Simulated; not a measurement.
# ZnCd3S4 (Cd on 75 % of the Zn sites, one arrangement): unfolded bands, part 2 of 2

Aim: the bands of ZnCd3S4 (Cd on 75 % of the Zn sites, one arrangement) unfolded onto the small cell's zone, to see what the second element does to them. Spin–orbit coupling is left out of the bands unless a step names it.

DFT, LDA, plane-wave PAW, scalar-relativistic; PAW set soft_1.

So far, gap on the k-mesh (eV): step 2 (relaxation) 0.980.

The structure was built from a prototype and need not be the compound's stable phase.

## 3. Unfolding onto the small cell

The supercell folds the bands of 8 small cells together. Projecting each state on the small cell's wave vectors undoes that and gives the initial-state part of what angle-resolved photoemission maps, without matrix elements.

File input.yaml:

```yaml
crystal:
  lattice:
    - [0.0, 5.72475, 5.72475]
    - [5.72475, 0.0, 5.72475]
    - [5.72475, 5.72475, 0.0]
  atoms:
    - { symbol: Zn, position: [-0.0001793532, 0.0001793532, -0.0001793532] }
    - { symbol: Cd, position: [-0.0002247541, 0.0025254552, 0.4997752459] }
    - { symbol: Cd, position: [0.0014420983, 0.4985579017, 0.0014420983] }
    - { symbol: Cd, position: [-0.0002247541, 0.4979240529, 0.4997752459] }
    - { symbol: Cd, position: [0.4997752459, 0.0025254552, -0.0002247541] }
    - { symbol: Zn, position: [0.4998206468, 0.0001793532, 0.4998206468] }
    - { symbol: Cd, position: [0.4997752459, 0.4979240529, -0.0002247541] }
    - { symbol: Cd, position: [0.5014420983, 0.4985579017, 0.5014420983] }
    - { symbol: S, position: [0.1185494181, 0.1186947352, 0.1185494181] }
    - { symbol: S, position: [0.1370911711, 0.1129088289, 0.6370911711] }
    - { symbol: S, position: [0.1185494181, 0.6442064285, 0.1185494181] }
    - { symbol: S, position: [0.1249967557, 0.6250032443, 0.6249967557] }
    - { symbol: S, position: [0.6370911711, 0.1129088289, 0.1370911711] }
    - { symbol: S, position: [0.6185494181, 0.1186947352, 0.6185494181] }
    - { symbol: S, position: [0.6249967557, 0.6250032443, 0.1249967557] }
    - { symbol: S, position: [0.6185494181, 0.6442064285, 0.6185494181] }
kpoints:
  mp_grid: { grid: [4, 4, 4] }
scf:
  occupations: { method: fermi_dirac, width: 0.02 }
  n_extra_bands: 19
hamiltonian:
  xc: lda
  pseudopotentials: { kind: paw, paw: { folder: soft_1 }, xc_functional: pbe }
output:
  forces: true
  stress: true
  dos:
    projected: true
    de: 0.05
    e_range: [-30, 12]
    method: { smearing: { sigma: 0.1, scheme: gaussian } }
  eigenstates:
    kpoints:
      - [0.0, 0.0, 0.0]
      - [-0.1, -0.1, -0.1]
      - [-0.2, -0.2, -0.2]
      - [-0.3, -0.3, -0.3]
      - [-0.4, -0.4, -0.4]
      - [0.5, 0.5, 0.5]
      # [... 27 more points ...]
      - [0.125, 0.125, 0.25]
      - [0.0625, 0.0625, 0.125]
    e_range: [-7.0, 6.0]
    unfold: { supercell_matrix: [[2, 0, 0], [0, 2, 0], [0, 0, 2]] }
```

Started as:

```sh
$ dft run input.yaml --threads 4 --pin off --max-ram 11264MiB --backend cpu --events-out ev --progress --plain --runs-dir out
```

Numbers of over 12 decimals in the logs are rounded to 6 here.

The log of the run:

```text
[...]
Crystal: 16 atoms, lattice volume = 375.232 Å³
Basis set: ecut = 420 eV, 7391 PW (Γ)
Bands: 115, of which v1, the nominal top of the filled ones, is band 96 counted from 1 (95 counted from 0)
Symmetry: 8 space group operations
[...]
k-points: 18 of 64 (time reversal used)
[...]
SCF iter   1: F=—  HF=-62167.304493 eV  |F-HF|=—  |Δ(HF+E_count)|=         —  Δρ=2.56e-2  dr2=2.12e0  ethr=3.10e-3  ⟨swp⟩=6.7  Hψ=8437  notcnv=0  defer=64
[...]
SCF iter  10: F=-62166.649095 eV  HF=-62166.649095 eV  |F-HF|=9.63e-9  |Δ(HF+E_count)|=   8.70e-9  Δρ=2.59e-6  dr2=2.30e-8  ethr=5.21e-11  ⟨swp⟩=14.0  Hψ=10623  notcnv=0
SCF 1 converged in 10 iterations: F = -62166.649095 eV  dr2 = 2.30e-8
[...]
NSCF: frozen V_eff on 35 k-points
SCF converged after 10 iterations
Free energy (F): -62166.649095 eV
[...]
Internal energy: -62166.649095 eV  (E = F + TS)
E sigma→0 (E₀):  -62166.649095 eV
Fermi energy:    6.959627 eV
[...]
--- Forces (eV/Å), atoms counted from 1 ---
  atom   1  Zn     0.00000000     0.01709791    -0.00000000
  atom   2  Cd     0.00255076     0.00702279     0.00255076
  atom   3  Cd     0.00000000    -0.00193003    -0.00000000
  atom   4  Cd    -0.00255076     0.00702279    -0.00255076
  atom   5  Cd     0.00255076     0.00702279     0.00255076
  atom   6  Zn     0.00000000     0.01709791    -0.00000000
  atom   7  Cd    -0.00255076     0.00702279    -0.00255076
  atom   8  Cd     0.00000000    -0.00193003    -0.00000000
  atom   9  S     -0.00160985    -0.00594690    -0.00160985
  atom  10  S     -0.00000000    -0.01566081    -0.00000000
  atom  11  S      0.00160985    -0.00594690     0.00160985
  atom  12  S     -0.00000000    -0.00166638    -0.00000000
  atom  13  S     -0.00000000    -0.01566081    -0.00000000
  atom  14  S     -0.00160985    -0.00594690    -0.00160985
  atom  15  S     -0.00000000    -0.00166638    -0.00000000
  atom  16  S      0.00160985    -0.00594690     0.00160985
  max |Σ_I F_I| component: 1.51e-5 eV/Å
--- Stress (GPa, compression-positive) ---
       -2.856862      -0.000000       0.070738
       -0.000000      -2.762714       0.000000
        0.070738       0.000000      -2.856862
  P = ⅓ Tr σ = -2.8255 GPa (-28.255 kbar)
--- Band table (eV; the first three rows and the last of 18) ---
  k-point 0: bands = [... 92 lower, 5.7597, 6.4269, 6.4345, 6.4665, 7.4466, 9.2028, 9.2080, 9.2094, ... 15 higher]
  k-point 1: bands = [... 92 lower, 5.7837, 5.7910, 6.3192, 6.3225, 8.3382, 9.2061, 9.8189, 9.8267, ... 15 higher]
  k-point 2: bands = [... 92 lower, 6.0355, 6.0355, 6.0441, 6.0441, 9.0715, 9.0715, 10.3084, 10.3084, ... 15 higher]
  k-point 17: bands = [... 92 lower, 5.5133, 5.6697, 5.7228, 5.7421, 9.8886, 9.9648, 10.3628, 10.5236, ... 15 higher]
```

It took 34 s on 4 threads of Intel Xeon 6975P-C (Granite Rapids), shared host; peak memory 2 GiB.

In the SCF lines HF is the Harris–Foulkes energy and dr2 the Hartree energy of the density residual, in eV; the loop may stop once dr2 is under the threshold and the program's other checks hold. Hψ counts applications of the Hamiltonian.

Numbers from this step:

```
pressure                                       : -2.825 GPa
zero of energy                                 : valence-band maximum
share of occupied states in no projected shell : 0.0114 of the occupied states in the window
```

A(k,E), total over k along the path and E. Zero: valence-band maximum.

Ten even steps from '_' (0.02 eV⁻¹) to '@' (2.64 eV⁻¹), each cell a mean:
```
________..--++####++..________________....--======----++##%%
________....______..--..______________----......__......____
______________________--::__________--........______________
______________________..--====----==::::------::..__________
______________________..======--------::::____::--..________
::::::::..____________--....::----::____________..--..______
----::----::________--______________________________--..____
__________::::____::..________________________________--..__
____________::--::::__________________________________..--..
______________::--______________________________________..==
__________..::++**::________________________________..::==**
..::::++##%%##@@@@@@##::______________________..--==++##@@%%
%%%%##++::..==....--==##==..______________..----::--==----..
....______::::______--::++**::....__..::----::..--::::--____
________..::________..--..--##%%%%**==--......--::..--______
________--____________..--..__....--==------==::..--..______
______--..______________..--..________::::..__..--..________
____::..__________________..--..__..........::--..__________
..::::______________________..--========--==::______________
==::______________________________..____..__________________
..__________________________________________________________
++++========================++++++++******++++==============
```
Columns: k along the path (Å⁻¹) from 0 to 3.60 (not evenly spaced); rows upwards: E (eV) from -6.21 to 6.19.

Peaks of A(k,E) at the labelled points: for each region the eleven nearest the zero at most, each over 6 % of that point's highest, and the highest may be left out; weight and spread sum the levels within three half widths or 0.3 eV, so near peaks share levels. Peaks of the spectral function:

```tsv
point	weight on	E (eV)	A (1/eV)	weight near the peak	rms spread of levels (eV)
L	total	-6.07	2.354	1.313	0.086
L	total	-4.85	1.39	0.945	0.107
L	total	-4.69	1.436	0.945	0.107
L	total	-0.85	3.299	1.888	0.082
L	total	-0.05	0.351	0.094	0.017
L	total	2.79	1.86	0.945	0.044
Γ	total	-6.07	1.78	1.02	0.088
Γ	total	-0.03	5.818	2.752	0.017
Γ	total	0.97	2.165	0.957	0
X	total	-6.05	2.361	1.353	0.092
X	total	-4.87	0.307	0.078	0.038
X	total	-4.19	1.935	0.891	0
X	total	-2.07	3.877	1.878	0.026
X	total	-0.89	0.313	0.126	0.067
X	total	3.27	2.053	0.932	0.038
X	total	4.03	2.07	0.94	0
U	total	-6.05	2.483	1.519	0.103
U	total	-4.29	1.934	0.882	0
U	total	-3.69	0.372	0.108	0.085
U	total	-2.79	2.059	0.937	0
U	total	-1.75	1.903	0.881	0.039
U	total	-1.09	0.505	0.214	0.112
U	total	3.41	0.391	0.135	0.04
U	total	3.99	1.78	0.816	0
U	total	5.23	1.71	0.852	0.101
U	total	5.99	0.425	0.234	0.192
K	total	-6.07	2.32	1.378	0.09
K	total	-4.53	0.789	0.842	0.154
K	total	-4.21	1.447	0.978	0.226
K	total	-3.83	0.547	0.765	0.186
K	total	-2.77	2.048	0.93	0
K	total	-1.65	1.877	0.978	0.111
K	total	3.33	0.256	0.067	-
K	total	3.95	1.803	0.941	0.119
K	total	5.29	1.651	0.88	0.127
```

Edge weights, by row:

```tsv
state (among the solved points)	E (eV)	k1	k2	k3	weight
valence top	0	0	0	0	0.934
valence top	0	0	0.5	0	0.027
valence top	0	0.5	0.5	0.5	0.027
valence top	0	0.5	0	0.5	0.013
conduction bottom	0.98	0	0	0	0.957
conduction bottom	0.98	0	0.5	0	0.015
conduction bottom	0.98	0.5	0.5	0.5	0.015
conduction bottom	0.98	0.5	0	0.5	0.012
```

The DOS has structure finer than the step of the table below, so its rows give means over 1 eV, whole bins alone (the curve runs from -14.3 to 6.27 eV). Peaks (eV: height): total -11.9: 41.6, -7.6: 97.0, -7.3: 98.5, -6.0: 62.7; Cd 4d -7.6: 89.9, -7.3: 95.4; S 3p -2.6: 9.50, -1.8: 15.6, -1.3: 16.4, -0.7: 13.8; Zn 3d -6.0: 58.2; S 3s -11.9: 35.4.

* holds the states left over by the projection beside any projected weight of its own, shared among the starred shells. DOS against E, zero at the valence-band maximum; means over each step; 7 of 9 lines; values in states/eV/cell:

```tsv
E (eV)	total	Cd 4d	S 3p	Zn 3d	S 3s	Cd 5s	Zn 4s
-13	0.362	0.00475	7.4e-4	4.1e-4	0.251	0.0675	0.0362
-12	15.6	1.00	0.0330	0.174	12.9	1.03	0.382
-11	1.7e-4	0	0	0	1.5e-4	0	0
-10	0	0	0	0	0	0	0
-9	0	0	0	0	0	0	0
-8	23.8	22.1	1.47	0.0678	0.0327	0.0768	0.0354
-7	36.2	34.0	0.845	0.564	0.550	0.175	0.0709
-6	20.0	0.587	0.596	18.4	0.228	0.125	0.0363
-5	1.74	0.0470	1.15	0.0238	0.0461	0.162	0.292
-4	9.79	0.376	6.09	0.205	0.341	2.17	0.478
-3	5.51	0.295	4.04	0.129	0.270	0.494	0.0920
-2	14.3	0.594	12.3	0.221	0.178	0.306	0.0598
-1	14.4	0.742	12.7	0.176	0.0812	0.132	0.0253
0	2.28	0.149	2.06	0.0234	0.00110	0.00104	3.1e-4
1	0.0313	0	7.4e-5	0	0.0104	0.0151	0.00529
2	0.533	0.00245	0.127	7.8e-4	0.102	0.194	0.0794
3	4.68	0.00867	1.02	0.00296	0.431	1.74	0.451
4	9.80	0.0208	1.85	0.00613	0.325	2.70	0.677
5	8.63	0.0175	1.40	0.00397	0.0610	1.34	0.571
```

Sums over each group's atoms; a table of it gives point samples, which can step over narrow peaks. DOS of the group against E, zero at the valence-band maximum; 7 of 12 lines; values in states/eV:

```tsv
E (eV)	Cd2: Cd 4d	S9: S 3p	Zn1: Zn 3d	Cd3: Cd 4d	S12: S 3p	S10: S 3p	S9: S 3s
-13	0	0	0	0	0	0	8.0e-5
-12	1.31	0.0317	0.343	0.732	0.00943	0.0190	12.3
-11	0	0	0	0	0	0	0
-10	0	0	0	0	0	0	0
-9	0	0	0	0	0	0	0
-8	1.51	0.0716	0.00365	0.963	0.116	0.0106	8.5e-4
-7	10.7	0.356	0.792	7.60	0.0631	0.110	0.421
-6	0.943	0.589	38.8	0.388	0.0582	0.386	0.319
-5	0.00370	0.0884	0.00200	0.00107	0.0165	0.0755	0.00389
-4	0.310	3.81	0.264	0.156	2.60	1.27	0.194
-3	0.144	1.11	0.0932	0.0791	0.406	0.775	0.141
-2	0.452	6.87	0.224	0.246	3.45	3.65	0.0905
-1	0.512	6.54	0.182	0.270	3.62	2.90	0.0692
0	0.0723	0.802	0.0209	0.0487	0.548	0.286	3.1e-4
1	0	2.3e-5	0	0	1.1e-5	1.6e-4	0.0140
2	0.00281	0.0956	0.00131	0.00134	0.0415	0.0565	0.0829
3	0.00492	0.365	0.00249	0.00198	0.172	0.221	0.188
4	0.0140	0.993	0.00660	0.00785	0.445	0.558	0.173
5	0.00399	0.240	0.00138	0.00229	0.0926	0.153	0.00809
6	0.00876	0.246	0.00329	0.00491	0.162	0.110	0.0151
```

This run's widths, added to any smearing of the DOS itself: Gaussian 0.45 eV, Lorentzian 0.1 eV plus 0.08 an eV of depth. The intensity by binding energy, zero at the valence-band maximum; values in % of the maximum within 13 eV:

```tsv
binding energy (eV)	21.2 eV	40.8 eV	250 eV	1486.7 eV	8047.8 eV
-1	1.90	0.321	0.648	0.400	0.517
0	18.4	1.01	3.32	1.46	1.50
1	95.1	3.64	15.4	5.96	6.67
2	91.7	3.48	15.5	5.97	8.21
3	32.7	2.33	7.60	3.76	8.22
4	43.2	3.37	11.5	5.88	18.0
5	15.3	4.15	13.5	5.67	7.72
6	28.5	16.4	95.5	25.2	17.7
7	63.2	68.1	56.2	69.3	69.5
8	46.6	48.8	32.6	48.9	49.1
9	7.28	7.46	6.10	7.79	9.02
10	2.80	3.00	3.18	3.61	6.49
11	-	2.53	4.26	4.55	14.9
12	-	4.77	11.0	11.7	47.8
13	-	1.71	3.61	3.83	15.0
14	-	0.730	1.27	1.33	4.40
```

Maxima picked by a test of local sharpness, so broad peaks and shoulders can be missing; peaks within 0.45 eV of a curve's cut are left out. Valence peaks, by row:

```tsv
photon energy (eV)	binding energy (eV)	height (% of the maximum within 13 eV)	main shell	its share (%)
21.2	7.457	92.04	Cd 4d	85.46
21.2	4.107	44.07	S 3p	93.58
21.2	1.257	100	S 3p	97.2
40.8	11.96	4.81	S 3s	50.67
40.8	7.407	100	Cd 4d	99.13
250	11.96	11.07	S 3s	77.86
250	7.357	67.32	Cd 4d	82.91
250	6.107	100	Zn 3d	91.81
250	4.207	11.98	S 3p	44.91
250	1.257	16.31	S 3p	79.51
1487	11.96	11.74	S 3s	76.52
1487	7.407	100	Cd 4d	97.52
1487	4.157	6.045	Cd 4d	40.65
8048	12.01	48.04	S 3s	87.04
8048	7.407	100	Cd 4d	95.31
8048	4.107	18.32	Cd 5s	58.27
8048	2.157	8.502	Cd 5s	26.73
```

Shapes are the site's partial DOS without matrix elements, which overweights lines from ligand s bands. Intensity against emission energy less the core level's binding energy, zero at the valence-band maximum; read off at these points; values in % of the unpolarised maximum:

```tsv
emission energy less the core level's binding energy (eV)	Zn L-alpha	S K-beta	S K-beta, E along x	S K-beta, E along y	S K-beta, E along z	S L2,3
-14.00	0.810	0.463	0.463	0.464	0.463	9.29
-13.50	0.981	0.528	0.528	0.528	0.528	16.9
-13.00	1.24	0.614	0.614	0.615	0.614	35.9
-12.50	1.61	0.724	0.723	0.726	0.723	73.3
-12.00	1.96	0.833	0.831	0.837	0.831	99.7
-11.50	2.11	0.928	0.926	0.933	0.926	73.6
-11.00	2.20	1.05	1.05	1.06	1.05	35.2
-10.50	2.48	1.25	1.25	1.25	1.25	16.5
-10.00	3.02	1.57	1.57	1.57	1.57	9.17
-9.50	3.91	2.11	2.11	2.11	2.11	5.92
-9.00	5.40	3.15	3.14	3.15	3.14	4.29
-8.50	8.02	5.34	5.34	5.35	5.34	3.58
-8.00	13.1	9.05	9.03	9.09	9.03	4.02
-7.50	23.4	11.5	11.4	11.6	11.4	6.10
-7.00	45.5	10.5	10.5	10.6	10.5	7.45
-6.50	82.7	9.42	9.50	9.26	9.50	6.09
-6.13	99.8	9.58	9.69	9.35	9.69	5.11
-6.00	98.5	9.79	9.90	9.56	9.90	4.75
-5.50	66.8	12.2	12.3	12.0	12.3	3.02
-5.00	33.1	20.3	20.4	20.0	20.4	2.52
-4.50	17.5	33.6	33.6	33.6	33.6	3.84
-4.00	11.1	41.4	41.2	41.6	41.2	5.35
-3.50	7.86	41.7	41.6	41.9	41.6	5.63
-3.00	6.03	49.9	49.8	49.9	49.8	4.81
-2.50	5.12	71.5	71.6	71.3	71.6	3.99
-2.00	4.61	92.1	92.2	91.9	92.2	3.26
-1.50	4.07	99.9	99.8	100	99.8	2.29
-1.43	3.98	99.9	99.8	100	99.8	2.22
-1.00	3.35	91.6	91.4	91.9	91.4	1.76
-0.50	2.49	64.6	64.6	64.5	64.6	0.859
0.00	1.73	33.3	33.4	33.2	33.4	0.421
0.50	1.25	14.6	14.6	14.5	14.6	0.316
1.00	0.992	7.37	7.38	7.35	7.38	0.274
```

Sums over each group's atoms; left-over states aren't shared out by site. Site centres, by row:

```tsv
group	element	shell	occupied states	centre of occupied part (eV)	centre up to the window's top (eV)
Zn1	Zn	4s	1.507	-6.592	-0.4547
Zn1	Zn	3d	19.96	-6.039	-6.03
Cd2	Cd	5s	3.172	-5.818	-0.2372
Cd2	Cd	4d	39.9	-7.297	-7.285
Cd3	Cd	5s	1.575	-5.941	-0.1958
Cd3	Cd	4d	19.95	-7.259	-7.246
S9	S	3s	7.458	-11.19	-10.3
S9	S	3p	20.63	-2.464	-1.745
S10	S	3s	3.736	-11.24	-10.38
S10	S	3p	10.3	-2.506	-1.766
S12	S	3s	3.727	-11.1	-10.21
S12	S	3p	10.32	-2.38	-1.681
```

Recipe: projected DOS times atomic cross section and asymmetry factor (linear light, 10° from the polarisation), occupied states only, Fermi edge at 20 K, a Lorentzian width of 0.1 eV growing by 0.08 eV per eV of binding energy, and a resolution of 0.45 eV. Curves are cut 10 eV under the photon energy, above any shell that the free atom's threshold puts out of reach, or at the lower edge of the window: 10.9 eV at 21.2 eV, 14.4 eV at 40.8 eV, 14.4 eV at 250 eV, 14.4 eV at 1486.7 eV and 14.4 eV at 8047.8 eV. A star in tables and legends marks shells that hold the states left over by the projection (1.1 % of the filled ones), a stand-in for orbitals that the files don't project on. Matrix elements of the solid and inelastic losses aren't modelled, nor non-dipole terms, which matter above 3 keV.

How the area divides among the shells (%):

```tsv
shell	21.2 eV	40.8 eV	250 eV	1486.7 eV	8047.8 eV
Zn 4s	0.0	0.1	0.2	0.4	2.3
Zn 3d	4.3	4.5	44.5	9.4	2.0
Cd 5s	0.0	0.1	0.5	1.1	9.2
Cd 4d	27.7	90.3	33.2	75.0	52.7
S 3s	0.0	3.0	6.8	9.3	31.0
S 3p	67.5	2.0	14.8	4.8	2.3
```

Cross sections used, in Mb an electron:

```tsv
shell	21.2 eV	40.8 eV	250 eV	1486.7 eV	8047.8 eV
Zn 4s	0.018	0.047	0.0076	4.0e-4	1.1e-5
Zn 3d	0.39	0.76	0.20	0.0011	1.5e-6
Cd 5s	0.0084	0.029	0.0063	3.6e-4	1.4e-5
Cd 4d	0.96	3.6	0.064	0.0026	1.1e-5
S 3s	-	0.21	0.029	9.8e-4	1.5e-5
S 3p	1.1	0.14	0.026	2.5e-4	8.4e-7
```

States with weight above 0.08 nearest the zero at L of the zone, within the window kept, -6.3 to 6.2 eV (levels that the program groups as degenerate share a row):

```tsv
E (eV)	weight, total
-6.02	0.23
-6.01	0.24
-4.88	0.45
-4.67	0.49
-0.93	0.46
-0.85	0.48
-0.84	0.46
-0.71	0.49
2.74	0.46
2.83	0.49
```

States with weight above 0.08 nearest the zero at Γ of the zone, within the window kept, -6.3 to 6.2 eV (levels that the program groups as degenerate share a row):

```tsv
E (eV)	weight, total
-6.25	0.20
-6.11	0.26
-6.07	0.16
-6.02	0.16
-6.01	0.24
-0.04	0.90
-0.03	0.92
0.00	0.93
0.98	0.96
6.19	0.77
```

States with weight above 0.08 nearest the zero at X of the zone, within the window kept, -6.3 to 6.2 eV (levels that the program groups as degenerate share a row):

```tsv
E (eV)	weight, total
-6.25	0.29
-6.11	0.22
-6.07	0.20
-6.02	0.37
-6.01	0.27
-4.19	0.89
-2.08	0.93
-2.03	0.95
3.28	0.93
4.03	0.94
```

States with weight above 0.08 nearest the zero at U of the zone, within the window kept, -6.3 to 6.2 eV (levels that the program groups as degenerate share a row):

```tsv
E (eV)	weight, total
-6.03	0.52
-6.01	0.26
-4.29	0.88
-2.78	0.94
-1.74	0.85
-1.06	0.13
3.41	0.10
3.99	0.82
5.24	0.78
5.99	0.14
```

The largest force component on a free atom is 0.017 eV/Å, so the atoms are at rest for these settings too.

## 4. What came out

* least gap of the main run, on its meshes and path: 0.98 eV
* valence top among the solved points: 0.00 eV, weight 0.93 at (0.00, 0.00, 0.00) of the small cell's zone
* conduction bottom among the solved points: 0.98 eV, weight 0.96 at (0.00, 0.00, 0.00) of the small cell's zone
* weight of the stored levels near the edges (6 eV each way at most) held by levels of under half a state: 28 %, in 12.5 levels a point
* strongest listed peak within 13 eV of the zero, at 1486.7 eV: 7.4 eV binding, mostly Cd 4d
* strongest listed peak within 13 eV of the zero, at 21.2 eV: 1.3 eV binding, mostly S 3p
* Zn 3d centre of the filled part: -6.04 eV (10.0 states an atom)

What this shows: In ZnCd3S4 (Cd on 75 % of the Zn sites, one arrangement), 53 % of the unfolded weight of the stored levels near the edges (6 eV each way at most) lies in levels of weight 0.8 or more, which follow one band of the small cell, and 28 % in levels under 0.5; close or degenerate levels can share a band's weight without a visible splitting, and the cell has a gap of 0.98 eV. At 21.2 eV the valence spectrum has its highest listed peaks within 10.5 eV at 1.3 eV (S 3p), 4.1 eV (S 3p) and 7.5 eV (Cd 4d). At 1486.7 eV the valence spectrum has its highest listed peak within 13 eV at 7.4 eV (Cd 4d). The shell named is the one with most of the intensity, cross sections included, not always the one with most states there. In the main run, from 1486.7 eV towards hard X-rays the S 3s share grows by 22 points, as its cross section falls more slowly with photon energy than those of the shells it gains on. Semilocal functionals put filled localised shells such as Zn 3d too near the top of the filled states. The spectra rest on a 4×4×4 mesh, so closely spaced maxima can be ripples of the mesh. Spin–orbit coupling is left out, which matters for the heavy atoms here. Semilocal Kohn–Sham gaps are too small. Point labels of the unfolded spectra are those of the small cell's ideal zone; band tables of other cells use their own zones, and a strained cell shifts the points a little. One cell of 16 atoms and one direction of each star were sampled; over many such cells the split levels would merge into broadened bands.

[Logs are printed without paths, hosts, clocks, repeated set-up lines and the standing remarks that a program may print on its own settings, such as how far it seeks lower states.]

[Hosts, paths, dates, database ids (printed as entryN), source tags and the programs' standing remarks are cut or masked in the printed files.]

[Maps of the electrostatic potential energy from the program leave out the sawtooth potential of an applied field or a dipole correction, so their vacuum need not be flat; work functions include it.]
